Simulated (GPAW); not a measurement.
# Pb chain with an Ag atom bridging one bond: current against bias, fitted and tested on a withheld row

System: Pb chain with an Ag atom bridging one bond, 10 Pb and 1 Ag in the cell. Cell as run: a = 9.000, b = 9.000, c = 29.200 Å, angles 90.0, 90.0, 90.0°, 11 atoms. From the study “Ballistic transport through a Pb chain with an Ag atom bridging one bond, cheap and dear”.

Method: GPAW LCAO, PAW setups; Landauer transmission from Green's functions with principal layers (ASE), zero bias; GPAW LCAO, PAW setups; Landauer transmission from Green's functions with principal layers (ASE), zero bias (GPAW 26.7.0). Settings shared by all rows: DZP basis, PBE, grid spacing 0.2 Å, smearing width 0.1 eV, energies (-2, 2, 0.05) eV, broadening 0.0001 eV, 1×1×3 SCF mesh, 13 k-points along the leads, period 8.7 Å, temperature 77 K. The geometry was built from estimated bond lengths and not relaxed, so the numbers describe this model structure. The run had no spin polarisation, so a magnetic state, which chains and small molecules with open shells often have, wasn't tested. Spin-orbit coupling is left out, which matters for the heavy atoms here. The currents use the zero-bias T(E) throughout, which holds only while the bias is small against the distance to the nearest feature.

Current through one cell, from the zero-bias transmission. not self-consistent under bias; the bias window is split evenly.

Computed values, one withheld:

```
bias (V)  current (μA)
     0.1          21.3
     0.2          42.5
     0.5         106.0
       1             ?
     1.5         297.4
       2         369.8
```

Q: What current should the row at bias = 1 V hold? Fit a suitable law to the other rows.

**Law.** With a transmission fixed at zero bias and a window split evenly, the current is odd in the bias: the first term is the conductance and the next ones follow the change of the transmission across the window. In symbols, I = c1 V + c3 V³ + c5 V⁵, with current in μA.

**Fit.** Least squares on 5 rows gives c1 = 213.427, c3 = -6.2282 and c5 = -0.22593.

```
bias (V)  computed     fit  computed − fit
     0.1      21.3   21.34           -0.04
     0.2      42.5   42.64           -0.14
     0.5     106.0  105.93            0.07
     1.5     297.4  297.40            0.00
       2     369.8  369.80            0.00
```

In this fit the linear term is a conductance of 2.75 G₀ (G₀ = 77.48 μS).

**Prediction.** At bias = 1 V the law predicts 206.97 μA. The computed value is 208.0 μA, 1.03 above the prediction (0.5 % of it). The row lies between fitted rows, so this is an interpolation. The miss is 15 times the rms residual of the fit, 0.07.

Run time: 81 s on 1 thread of Arm Neoverse N1, shared host (GPAW, transmission, PBE, LCAO, AgPb10, 11 atoms, k-mesh 1×1×3, basis dzp, transverse mesh 1×1).

[Logs are printed without paths, hosts, clocks, repeated set-up lines and the standing remarks that a program may print on its own settings, such as how far it seeks lower states.]

[Hosts, paths, dates, database ids (printed as entryN), source tags and the programs' standing remarks are cut or masked in the printed files.]
